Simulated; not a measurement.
# CaSiB in the AlB2 type: electron–phonon coupling and resistivity

How good a conductor is CaSiB in the AlB2 type when only phonons scatter, and how much computing does the answer need?

Main program and level: unnamed code; DFT PBE, scalar-relativistic, plane waves, PAW; PAW set soft_1.

The structure was built from a prototype and need not be the compound's stable phase.

## (1) Set-up

It takes space group P-6m2 (No. 187, hexagonal). The conventional cell has a = 4.263 Å, b = 4.263 Å, c = 4.476 Å, α = 90.00°, β = 90.00°, γ = 120.00°. Nearest to Ca lie 6 B at 3.33 Å and 6 Si at 3.33 Å. Nearest to B lie 3 Si at 2.46 Å and 6 Ca at 3.33 Å. Nearest to Si lie 3 B at 2.46 Å and 6 Ca at 3.33 Å. Farther neighbours are not listed.

Coordinates:

```cif
data_structure
_symmetry_space_group_name_H-M 'P-6m2'
_symmetry_Int_Tables_number 187
_cell_length_a 4.2628
_cell_length_b 4.2628
_cell_length_c 4.4759
_cell_angle_alpha 90.000
_cell_angle_beta 90.000
_cell_angle_gamma 120.000
_cell_volume 70.44
loop_
_atom_site_label
_atom_site_type_symbol
_atom_site_symmetry_multiplicity
_atom_site_Wyckoff_symbol
_atom_site_fract_x
_atom_site_fract_y
_atom_site_fract_z
_atom_site_occupancy
Ca1 Ca 1 a 0.00000 0.00000 0.00000 1
B1 B 1 d 0.33333 0.66667 0.50000 1
Si1 Si 1 f 0.66667 0.33333 0.50000 1
```

## (2) Rough relaxation

The start is far from rest, so a relaxation with loose thresholds does the first part.

File input.yaml:

```yaml
crystal:
  lattice:
    - [4.26275, 0.0, 0.0]
    - [-2.13138, 3.69165, 0.0]
    - [0.0, 0.0, 4.47589]
  atoms:
    - { symbol: Ca, position: [0.0, 0.0, 0.0] }
    - { symbol: B, position: [0.33333333, 0.66666667, 0.5] }
    - { symbol: Si, position: [0.66666667, 0.33333333, 0.5] }
kpoints:
  mp_grid: { grid: [6, 6, 4] }
hamiltonian:
  xc: pbe
  pseudopotentials: { kind: paw, paw: { folder: soft_1 } }
scf:
  occupations: { method: gaussian, width: 0.1 }
output:
  forces: true
  stress: true
  eigenvalues: true
relax:
  adjacent_minimum: "off"
  f_tol: 0.05
  max_steps: 80
  cell: { stress_tol: 0.5 }
```

Run with:

```bash
$ dft run input.yaml --threads 4 --pin off --max-ram 12288MiB --backend cpu --events-out ev --progress --plain --runs-dir out
```

Numbers of over 12 decimals in the logs are rounded to 6 here.

The program printed:

```text
The last accepted step is kept in <dir> (removed where the run ends without a failure and the disk answers)
Engine: dft, aarch64-unknown-linux-gnu
Pseudopotentials: kind: paw
Pseudopotential: Ca, paw, valence charge 10, recommended cutoff 420 eV (normal), soft_1/Ca.paw
Pseudopotential: B, paw, valence charge 3, recommended cutoff 420 eV (normal), soft_1/B.paw
Pseudopotential: Si, paw, valence charge 4, recommended cutoff 420 eV (normal), soft_1/Si.paw
Functional definition: PBE
  parameter kappa = 0.804
  parameter beta = 0.066725
  exchange = pbe_x(kappa = kappa, mu = beta*pi^2/3)
  correlation = pbe_c(beta = beta)
Crystal: 3 atoms, lattice volume = 70.435 Å³
Basis set: ecut = 420 eV, 1413 PW (Γ), exchange–correlation on 60×60×60 points (8 copies of the dense FFT grid, shifted against one another)
Bands: 13, of which v1, the nominal top of the filled ones, is band 9 counted from 1 (8 counted from 0)
Symmetry: 12 space group operations
Space group: P-6m2 (ITA 187), of the structure as read, at distance tolerance 4.1e-5 Å
k-points: 21 of 144 (time reversal used)
Non-local potential: Ca, projectors of the file, l = 0: 3, l = 1: 2, l = 2: 2
Non-local potential: B, projectors of the file, l = 0: 2, l = 1: 2, l = 2: 1
Non-local potential: Si, projectors of the file, l = 0: 2, l = 1: 2, l = 2: 1
PAW form: soft (Blöchl's): semilocal exchange-correlation on the pseudo side does not see the compensation charge
PAW one-centre angular grid: Ca, 110 points (default); XC on 64 Gauss nodes
PAW one-centre angular grid: B, 110 points (default); XC on 64 Gauss nodes
PAW one-centre angular grid: Si, 110 points (default); XC on 64 Gauss nodes
Initial density: superposition of atomic densities (chi_scale 0.1, normalization cell, long waves kept (reshape's long-wave potential 0.00 eV rms))
Initial wavefunctions: pseudopotential atomic-orbital guess
Functional: x = pbe(κ = 0.804, μ = 0.219515), c = pbe(β = 0.066725)
SCF iter   1: F=—  HF=-2607.612331 eV  |F-HF|=—  |Δ(HF+E_count)|=         —  Δρ=2.46e-2  dr2=5.77e-1  ethr=3.10e-3  ⟨swp⟩=6.7  Hψ=1893  notcnv=0
preconditioner: auto → none  [metal: Δε(μ)=0.000 eV  Ē_g=6.120 eV  σ=0.100 eV  W_gap=0.00  n_scr=8 (ndim 8)  ℏωp=13.3 eV  f_vac=0.000  D(μ)=1.58/eV (n_scr^D=8)  sad-step TF]
SCF iter   2: F=—  HF=-2607.502501 eV  |F-HF|=—  |Δ(HF+E_count)|=   1.10e-1  Δρ=1.39e-2  dr2=1.61e-1  ethr=3.10e-3  ⟨swp⟩=2.2  Hψ=528  notcnv=0  defer=4
SCF iter   3: F=—  HF=-2607.488134 eV  |F-HF|=—  |Δ(HF+E_count)|=   1.44e-2  Δρ=3.63e-3  dr2=2.25e-2  ethr=9.48e-4  ⟨swp⟩=3.4  Hψ=521  notcnv=0  defer=4
SCF iter   4: F=—  HF=-2607.486699 eV  |F-HF|=—  |Δ(HF+E_count)|=   1.43e-3  Δρ=2.67e-3  dr2=1.19e-2  ethr=1.32e-4  ⟨swp⟩=2.0  Hψ=421  notcnv=0  defer=4
SCF iter   5: F=—  HF=-2607.484047 eV  |F-HF|=—  |Δ(HF+E_count)|=   2.65e-3  Δρ=7.45e-4  dr2=8.96e-4  ethr=7.02e-5  ⟨swp⟩=1.9  Hψ=355  notcnv=0  defer=3
SCF iter   6: F=—  HF=-2607.483886 eV  |F-HF|=—  |Δ(HF+E_count)|=   1.61e-4  Δρ=1.23e-4  dr2=2.05e-5  ethr=5.27e-6  ⟨swp⟩=1.9  Hψ=351  notcnv=0  defer=3
SCF iter   7: F=—  HF=-2607.483841 eV  |F-HF|=—  |Δ(HF+E_count)|=   4.48e-5  Δρ=1.30e-5  dr2=1.12e-7  ethr=1.21e-7  ⟨swp⟩=2.0  Hψ=366  notcnv=0  defer=3
SCF iter   8: F=-2607.483842 eV  HF=-2607.483842 eV  |F-HF|=6.49e-9  |Δ(HF+E_count)|=   1.01e-7  Δρ=2.94e-6  dr2=1.29e-8  ethr=5.88e-10  ⟨swp⟩=6.9  Hψ=1476  notcnv=0
SCF 1 converged in 8 iterations: F = -2607.483842 eV  dr2 = 1.29e-8
  greatest PAW one-centre occupation: 0.995 electrons in one spin orbital (limit 2), on the Ca atom at site 0 (counted from 0), in its partial waves of l = 0
relax step   1: F+E_penalty+E_count = -2607.48384151 eV  Δ(F+E_penalty+E_count) = +0.000e0 eV  max|allowed force component| = 8.712e-17 eV/Å  Δτ_max = 0.0000 Å  P = -16.351 GPa  Ω = 70.435 Å³  (8 SCF iters, dr2 threshold 1.00e-7 eV, accepted)
Crystal: 3 atoms, lattice volume = 62.926 Å³
Basis set: ecut = 420 eV, 1215 PW (Γ), exchange–correlation on 60×60×60 points (8 copies of the dense FFT grid, shifted against one another)
Initial density: handed on by an earlier stage of this run
Initial wavefunctions: those handed on with the density
iter 1 solved again at ethr=2.55e-4 eV; its pass at ethr=3.10e-3 eV (dr2=4.34e-2 eV) is discarded
SCF iter   1: F=—  HF=-2608.421738 eV  |F-HF|=—  |Δ(HF+E_count)|=         —  Δρ=6.42e-3  dr2=4.41e-2  ethr=2.55e-4  ⟨swp⟩=1.0  Hψ=2093  notcnv=0
preconditioner: auto → none  [insulator: Δε(μ)=0.179 eV  Ē_g=6.937 eV  σ=0.100 eV  W_gap=0.72  n_scr=8 (ndim 8)  ℏωp=14.0 eV  f_vac=0.000  D(μ)=0.95/eV (n_scr^D=2)  ε∞_Penn≈5.1]
SCF iter   2: F=—  HF=-2608.413180 eV  |F-HF|=—  |Δ(HF+E_count)|=   8.56e-3  Δρ=3.21e-3  dr2=1.04e-2  ethr=2.55e-4  ⟨swp⟩=2.0  Hψ=454  notcnv=0
SCF iter   3: F=—  HF=-2608.410975 eV  |F-HF|=—  |Δ(HF+E_count)|=   2.21e-3  Δρ=1.46e-3  dr2=1.21e-3  ethr=6.09e-5  ⟨swp⟩=2.0  Hψ=352  notcnv=0
SCF iter   4: F=—  HF=-2608.410917 eV  |F-HF|=—  |Δ(HF+E_count)|=   5.80e-5  Δρ=3.73e-4  dr2=1.53e-4  ethr=7.14e-6  ⟨swp⟩=2.1  Hψ=338  notcnv=0
SCF iter   5: F=—  HF=-2608.410867 eV  |F-HF|=—  |Δ(HF+E_count)|=   5.01e-5  Δρ=7.51e-5  dr2=2.40e-6  ethr=9.00e-7  ⟨swp⟩=2.9  Hψ=421  notcnv=0
SCF iter   6: F=-2608.410868 eV  HF=-2608.410868 eV  |F-HF|=7.11e-8  |Δ(HF+E_count)|=   1.39e-6  Δρ=1.43e-5  dr2=7.71e-8  ethr=1.76e-9  ⟨swp⟩=6.6  Hψ=1514  notcnv=0
SCF 2 converged in 6 iterations: F = -2608.410868 eV  dr2 = 7.71e-8
relax step   2: F+E_penalty+E_count = -2608.41086796 eV  Δ(F+E_penalty+E_count) = -9.270e-1 eV  max|allowed force component| = 3.778e-17 eV/Å  Δτ_max = 0.0000 Å  P = -16.089 GPa  Ω = 62.926 Å³  energy of the carried Pulay correction = +8.851e-4 eV  (6 SCF iters, dr2 threshold 3.00e-7 eV, accepted)
Crystal: 3 atoms, lattice volume = 56.085 Å³
Basis set: ecut = 420 eV, 1107 PW (Γ), exchange–correlation on 60×60×60 points (8 copies of the dense FFT grid, shifted against one another)
iter 1 solved again at ethr=3.69e-4 eV; its pass at ethr=3.10e-3 eV (dr2=6.28e-2 eV) is discarded
SCF iter   1: F=—  HF=-2609.215522 eV  |F-HF|=—  |Δ(HF+E_count)|=         —  Δρ=8.43e-3  dr2=6.40e-2  ethr=3.69e-4  ⟨swp⟩=1.0  Hψ=2121  notcnv=0
preconditioner: auto → none  [insulator: Δε(μ)=0.113 eV  Ē_g=7.502 eV  σ=0.100 eV  W_gap=0.56  n_scr=8 (ndim 8)  ℏωp=14.9 eV  f_vac=0.000  D(μ)=1.14/eV (n_scr^D=8)  ε∞_Penn≈4.9]
SCF iter   2: F=—  HF=-2609.201476 eV  |F-HF|=—  |Δ(HF+E_count)|=   1.40e-2  Δρ=3.60e-3  dr2=1.19e-2  ethr=3.69e-4  ⟨swp⟩=2.0  Hψ=467  notcnv=0
SCF iter   3: F=—  HF=-2609.198464 eV  |F-HF|=—  |Δ(HF+E_count)|=   3.01e-3  Δρ=1.60e-3  dr2=1.14e-3  ethr=7.01e-5  ⟨swp⟩=2.0  Hψ=357  notcnv=0
SCF iter   4: F=—  HF=-2609.198283 eV  |F-HF|=—  |Δ(HF+E_count)|=   1.81e-4  Δρ=2.84e-4  dr2=6.04e-5  ethr=6.69e-6  ⟨swp⟩=2.1  Hψ=363  notcnv=0
SCF iter   5: F=—  HF=-2609.198254 eV  |F-HF|=—  |Δ(HF+E_count)|=   2.86e-5  Δρ=6.85e-5  dr2=1.33e-6  ethr=3.55e-7  ⟨swp⟩=2.3  Hψ=427  notcnv=0
SCF iter   6: F=-2609.198255 eV  HF=-2609.198255 eV  |F-HF|=9.11e-8  |Δ(HF+E_count)|=   9.46e-7  Δρ=1.93e-5  dr2=9.56e-8  ethr=1.76e-9  ⟨swp⟩=6.1  Hψ=1459  notcnv=0
SCF 3 converged in 6 iterations: F = -2609.198255 eV  dr2 = 9.56e-8
relax step   3: F+E_penalty+E_count = -2609.19825497 eV  Δ(F+E_penalty+E_count) = -7.874e-1 eV  max|allowed force component| = 1.359e-16 eV/Å  Δτ_max = 0.0000 Å  P = -12.552 GPa  Ω = 56.085 Å³  energy of the carried Pulay correction = +1.783e-3 eV  (6 SCF iters, dr2 threshold 3.00e-7 eV, accepted)
[...]
relax step   4: F+E_penalty+E_count = -2609.65964698 eV  Δ(F+E_penalty+E_count) = -4.614e-1 eV  max|allowed force component| = 4.819e-17 eV/Å  Δτ_max = 0.0000 Å  P = -4.474 GPa  Ω = 49.800 Å³  energy of the carried Pulay correction = +2.699e-3 eV  (6 SCF iters, dr2 threshold 3.00e-7 eV, accepted)
[...]
relax step   5: F+E_penalty+E_count = -2609.69054960 eV  Δ(F+E_penalty+E_count) = -3.090e-2 eV  max|allowed force component| = 4.934e-17 eV/Å  Δτ_max = 0.0000 Å  P = +2.217 GPa  Ω = 47.280 Å³  energy of the carried Pulay correction = +3.093e-3 eV  (6 SCF iters, dr2 threshold 3.00e-7 eV, accepted)
[...]
relax step   6: F+E_penalty+E_count = -2609.71033476 eV  Δ(F+E_penalty+E_count) = -1.979e-2 eV  max|allowed force component| = 2.806e-16 eV/Å  Δτ_max = 0.0000 Å  P = +0.076 GPa  Ω = 47.714 Å³  energy of the carried Pulay correction = +3.024e-3 eV  (5 SCF iters, dr2 threshold 3.00e-7 eV, accepted)
[...]
relax step   7: F+E_penalty+E_count = -2609.71123560 eV  Δ(F+E_penalty+E_count) = -9.008e-4 eV  max|allowed force component| = 1.527e-16 eV/Å  Δτ_max = 0.0000 Å  P = +0.046 GPa  Ω = 47.838 Å³  energy of the carried Pulay correction = +3.005e-3 eV  (4 SCF iters, dr2 threshold 3.00e-7 eV, accepted)
Basis set: ecut = 420 eV, 921 PW (Γ), exchange–correlation on 48×48×60 points (8 copies of the dense FFT grid, shifted against one another)
Initial wavefunctions: pseudopotential atomic-orbital guess (no wavefunctions were taken with the density)
iter 1 solved again at ethr=1.27e-6 eV; its pass at ethr=3.10e-3 eV (dr2=2.15e-4 eV) is discarded
SCF iter   1: F=—  HF=-2609.710138 eV  |F-HF|=—  |Δ(HF+E_count)|=         —  Δρ=1.36e-4  dr2=9.65e-7  ethr=1.27e-6  ⟨swp⟩=2.2  Hψ=2624  notcnv=0
preconditioner: auto → none  [insulator: Δε(μ)=0.172 eV  Ē_g=8.120 eV  σ=0.100 eV  W_gap=0.69  n_scr=8 (ndim 8)  ℏωp=16.1 eV  f_vac=0.000  D(μ)=1.01/eV (n_scr^D=2)  ε∞_Penn≈4.9]
SCF iter   2: F=—  HF=-2609.710131 eV  |F-HF|=—  |Δ(HF+E_count)|=   7.04e-6  Δρ=6.93e-5  dr2=2.54e-7  ethr=5.68e-9  ⟨swp⟩=2.0  Hψ=372  notcnv=0
SCF iter   3: F=—  HF=-2609.710133 eV  |F-HF|=—  |Δ(HF+E_count)|=   1.80e-6  Δρ=1.35e-5  dr2=7.49e-8  ethr=1.49e-9  ⟨swp⟩=2.0  Hψ=369  notcnv=0
SCF iter   4: F=-2609.710133 eV  HF=-2609.710133 eV  |F-HF|=5.78e-10  |Δ(HF+E_count)|=   2.39e-8  Δρ=1.63e-6  dr2=1.34e-9  ethr=1.76e-11  ⟨swp⟩=3.3  Hψ=1162  notcnv=0
SCF 8 converged in 4 iterations: F = -2609.710133 eV  dr2 = 1.34e-9
relax step   8: F+E_penalty+E_count = -2609.71013310 eV  Δ(F+E_penalty+E_count) = +1.102e-3 eV  max|allowed force component| = 8.943e-17 eV/Å  Δτ_max = 0.0000 Å  P = +0.025 GPa  Ω = 47.838 Å³  stress off target by 5.97e-2 GPa  SCF on the basis re-selected at this cell (its energy is not comparable with the rows above)  (4 SCF iters)
basis re-selected at this cell: Δ(F+E_penalty+E_count) = +1.102e-3 eV, ΔP = -0.021 GPa vs the last step (what re-selecting the basis moved, of the pressure what is left beyond the Pulay correction that the steps carried, after the strain that the cell walked since its last selection, with what the two solves' SCF thresholds leave and, on support functions, any second-order correction that the steps lacked; it is no measure of the basis error at this ecutwfc). The dense FFT grid was sized anew with the basis: this SCF ran on 24×24×30 points, the steps before it on 30×30×30, so part of this shift can come from that change (see relax.cell in the input reference). [rest of the remark cut]
SCF converged after 4 iterations
Free energy (F): -2609.710133 eV
Harris-Foulkes:  -2609.710133 eV  (|F-HF|=5.78e-10)
Internal energy: -2609.705101 eV  (E = F + TS)
E sigma→0 (E₀):  -2609.707617 eV
Entropy (-TS):   -0.005032 eV (-1.677 meV/atom)
Fermi energy:    9.156385 eV
--- Per-component energies (eV) ---
  E_band       = -97.366764
  E_kinetic    = 345.124611
  E_local      = -720.065044  (includes V_loc(G=0)·N_el)
  E_nonlocal   = 120.942670
  E_hartree    = 239.670431
  E_xc         = -217.977326
  E_vxc        = -246.335559  (∫ρ·V_xc dr)
  E_paw        = -1455.116377  (= ΣΔE_a)
  E_vpaw       = -76.374847  (= ΣTr[D̂ρ^β])
  E_aug_tail   = 0.000035  (compensation charges beyond the density's cutoff)
  E_ewald      = -922.284101
  E_smearing   = -0.005032  (= −TS)
  E_closure    = 0.000000  (closes the sum)
  Σ components = -2609.710133   (vs F -2609.710133, Δ=0.00e0)
--- Forces (eV/Å), atoms counted from 1 ---
  atom   1  Ca    -0.00000000    -0.00000000     0.00000000
  atom   2  B      0.00000000    -0.00000000     0.00000000
  atom   3  Si    -0.00000000     0.00000000     0.00000000
  max |Σ_I F_I| component: 6.48e-17 eV/Å
--- Stress (GPa, compression-positive) ---
        0.008007       0.000000       0.000000
       -0.000000       0.008007       0.000000
        0.000000       0.000000       0.059697
  P = ⅓ Tr σ = 0.0252 GPa (0.252 kbar)
--- Band table (eV; the first three rows and the last of 21) ---
  k-point 0: bands = [... 5 lower, 6.1941, 7.8282, 7.8282, 8.5725, 12.3905, 12.7201, 12.7201, 13.7933]
  k-point 1: bands = [... 5 lower, 4.7392, 7.9704, 7.9704, 10.3110, 11.8602, 11.8602, 12.6166, 12.9218]
  k-point 2: bands = [... 5 lower, 3.7709, 8.1314, 8.1314, 11.4323, 11.4323, 11.8009, 12.3145, 12.3145]
  k-point 20: bands = [... 5 lower, 1.6400, 4.3481, 7.4561, 7.7188, 12.4157, 13.9523, 14.0808, 14.6024]
--- Relaxed structure (7 steps of the walk, 7 accepted, 1 SCFs on fresh bases) ---
  F+E_penalty+E_count = -2609.71013310 eV   max|allowed force component| = 8.943e-17 eV/Å   (the final SCF, on the basis selected at the relaxed cell)
  cell:  # Å, volume = 47.8375 Å³
    - [3.550488, 2.404404665880344e-6, 0.0]
    - [-1.775246, 3.074812, 0.0]
    - [0.0, 0.0, 4.381896]
  atoms:
    - { symbol: Ca, position: [0, 0, 0.0] }
    - { symbol: B, position: [0.333333, 0.666667, 0.5] }
    - { symbol: Si, position: [0.666667, 0.333333, 0.5] }
```

Wall time 5.6 s (4 threads of Arm Neoverse V1, shared host); peak memory 0.35 GiB; 20 s of CPU time.

Step by step:

| step | energy less that of the first step (eV) | largest force component (eV/Å) | pressure (GPa) | volume (Å³) |
| --- | --- | --- | --- | --- |
| 1 | 0.0000 | 0.0000 | -16.35 | 70.44 |
| 2 | -0.9270 | 0.0000 | -16.09 | 62.93 |
| 3 | -1.7144 | 0.0000 | -12.55 | 56.09 |
| 4 | -2.1758 | 0.0000 | -4.47 | 49.80 |
| 5 | -2.2067 | 0.0000 | 2.22 | 47.28 |
| 6 | -2.2265 | 0.0000 | 0.08 | 47.71 |
| 7 | -2.2274 | 0.0000 | 0.05 | 47.84 |
| 8* | -2.2263 | 0.0000 | 0.03 | 47.84 |

Relaxation steps marked * repeat the geometry before them on a plane-wave basis chosen anew for their cell, so energy and pressure can jump there.

Forces are held to the 12 operations that the run works with; a distortion that breaks them can't arise in this run.

| cell as run | before | after | change |
| --- | --- | --- | --- |
| a (Å) | 4.263 | 3.550 | -16.7 % |
| b (Å) | 4.263 | 3.550 | -16.7 % |
| c (Å) | 4.476 | 4.382 | -2.1 % |
| volume (Å³/atom) | 23.48 | 15.95 | -32.1 % |

The relaxed structure:

```xyz
3
Lattice="3.5505 0.0000 0.0000 -1.7752 3.0748 0.0000 0.0000 0.0000 4.3819" Properties=species:S:1:pos:R:3 pbc="T T T"
Ca    0.0000    0.0000    0.0000
B     0.0000    2.0499    2.1909
Si    1.7752    1.0249    2.1909
```

Numbers from this step:

* pressure: 0.02524 GPa
* volume per atom: 15.95 Å³/atom
* metallic on mesh: yes
* gap on the k-mesh: 0 eV

The largest force is now zero by symmetry and the largest stress component 0.060 GPa.

## (3) Relaxing cell and atoms

The structure is brought to rest under this functional.

input.yaml, the sections that differ from step 2:

```yaml
crystal:
  lattice:
    - [3.5504880928, 2.4044e-06, 0.0]
    - [-1.7752461287, 3.074811682, 0.0]
    - [0.0, 0.0, 4.381895759]
  atoms:
    - { symbol: Ca, position: [0.0, 0.0, 0.0] }
    - { symbol: B, position: [0.3333333333, 0.6666666667, 0.5] }
    - { symbol: Si, position: [0.6666666667, 0.3333333333, 0.5] }
kpoints:
  mp_grid: { grid: [9, 9, 8] }
relax:
  adjacent_minimum: "off"
  f_tol: 0.005
  max_steps: 80
  cell: { stress_tol: 0.05 }
# hamiltonian, scf, output: as in step 2
```

The program printed:

```text
[the first part of the log is left out]
  E_vxc        = -246.372979  (∫ρ·V_xc dr)
  E_paw        = -1455.114105  (= ΣΔE_a)
  E_vpaw       = -76.366082  (= ΣTr[D̂ρ^β])
  E_aug_tail   = 0.000035  (compensation charges beyond the density's cutoff)
  E_ewald      = -922.845044
  E_smearing   = -0.006408  (= −TS)
  E_closure    = 0.000000  (closes the sum)
  Σ components = -2609.693198   (vs F -2609.693198, Δ=0.00e0)
[...]
--- Stress (GPa, compression-positive) ---
        0.030072      -0.000000      -0.000000
       -0.000000       0.030072       0.000000
       -0.000000       0.000000       0.003698
  P = ⅓ Tr σ = 0.0213 GPa (0.213 kbar)
--- Band table (eV; the first three rows and the last of 60) ---
[...]
--- Relaxed structure (3 steps of the walk, 3 accepted, 1 SCFs on fresh bases) ---
[...]
cell:  # Å, volume = 47.7574 Å³
    - [3.554151, 2.406896998014986e-6, 0.0]
    - [-1.777078, 3.077984, 0.0]
    - [0.0, 0.0, 4.365540]
  atoms:
    - { symbol: Ca, position: [0, 0, 0.0] }
    - { symbol: B, position: [0.333333, 0.666667, 0.5] }
    - { symbol: Si, position: [0.666667, 0.333333, 0.5] }
```

Wall time 4.7 s (4 threads); peak memory 0.37 GiB.

The steps of the relaxation:

| step | energy less that of the first step (eV) | largest force component (eV/Å) | pressure (GPa) | volume (Å³) |
| --- | --- | --- | --- | --- |
| 1 | 0.0000 | 0.0000 | 0.01 | 47.84 |
| 2 | -0.0003 | 0.0000 | 0.19 | 47.66 |
| 3 | -0.0003 | 0.0000 | 0.02 | 47.76 |
| 4 | -0.0003 | 0.0000 | 0.02 | 47.76 |

The log counts 1 steps on a newly chosen plane-wave basis, not all of them marked here; energy and pressure can jump at such steps.

| conventional cell, symmetrised | before | after | change |
| --- | --- | --- | --- |
| a (Å) | 3.550 | 3.554 | +0.1 % |
| b (Å) | 3.550 | 3.554 | +0.1 % |
| c (Å) | 4.382 | 4.366 | -0.4 % |
| volume (Å³/atom) | 15.95 | 15.92 | -0.2 % |

Final coordinates:

```
Ca B Si
1.0
     3.55415    0.00000    0.00000
    -1.77708    3.07798    0.00000
     0.00000    0.00000    4.36554
Ca B Si
1 1 1
Cartesian
  0.0000 0.0000 0.0000
  0.0000 2.0520 2.1828
  1.7771 1.0260 2.1828
```

Numbers from this step:

* pressure: 0.02128 GPa
* volume per atom: 15.92 Å³/atom

The largest force is now zero by symmetry and the largest stress component 0.030 GPa.

## (4) Relaxing tightly for phonons

No force is left; the cell is relaxed once more with another smearing and tight thresholds.

input.yaml, the sections that differ from step 3:

```yaml
crystal:
  lattice:
    - [3.5541509776, 2.4069e-06, 0.0]
    - [-1.7770775732, 3.0779838321, 0.0]
    - [0.0, 0.0, 4.3655397305]
  atoms:
    - { symbol: Ca, position: [0.0, 0.0, 0.0] }
    - { symbol: B, position: [0.3333333333, 0.6666666667, 0.5] }
    - { symbol: Si, position: [0.6666666667, 0.3333333333, 0.5] }
kpoints:
  mp_grid: { grid: [9, 9, 6] }
scf:
  occupations: { method: methfessel_paxton, width: 0.2 }
relax:
  adjacent_minimum: "off"
  f_tol: 0.001
  max_steps: 60
  cell: { stress_tol: 0.01 }
# hamiltonian, output: as in step 3
```

The program printed:

```text
[the first part of the log is left out]
  E_vxc        = -246.358674  (∫ρ·V_xc dr)
  E_paw        = -1455.111787  (= ΣΔE_a)
  E_vpaw       = -76.365020  (= ΣTr[D̂ρ^β])
  E_aug_tail   = 0.000035  (compensation charges beyond the density's cutoff)
  E_ewald      = -922.729431
  E_smearing   = -0.004878  (= −TS)
  E_closure    = -0.000000  (closes the sum)
  Σ components = -2609.694982   (vs F -2609.694982, Δ=0.00e0)
[...]
--- Stress (GPa, compression-positive) ---
       -0.004167      -0.000000       0.000000
        0.000000      -0.004167       0.000000
        0.000000       0.000000      -0.000154
  P = ⅓ Tr σ = -0.0028 GPa (-0.028 kbar)
--- Band table (eV; the first three rows and the last of 48) ---
[...]
--- Relaxed structure (3 steps of the walk, 3 accepted, 1 SCFs on fresh bases) ---
[...]
cell:  # Å, volume = 47.7746 Å³
    - [3.553989, 2.4067689544591755e-6, 0]
    - [-1.776996, 3.077843, 0]
    - [0, 0, 4.367515]
  atoms:
    - { symbol: Ca, position: [0, 0, 0] }
    - { symbol: B, position: [0.333333, 0.666667, 0.5] }
    - { symbol: Si, position: [0.666667, 0.333333, 0.5] }
```

Run time: 3.9 s. Hardware: 4 threads; peak memory 0.35 GiB; 14 s of CPU time.

Little changed from the start: no atom moved by 0.005 Å and no cell edge by 0.1 %.

Numbers from this step:

```
pressure : -0.002829 GPa
```

The largest force is now zero by symmetry and the largest stress component 0.0042 GPa, small enough for phonons.

[end of part 1 of 3]

[Logs are printed without paths, hosts, clocks, repeated set-up lines and the standing remarks that a program may print on its own settings, such as how far it seeks lower states.]

[Hosts, paths, dates, database ids (printed as entryN), source tags and the programs' standing remarks are cut or masked in the printed files.]
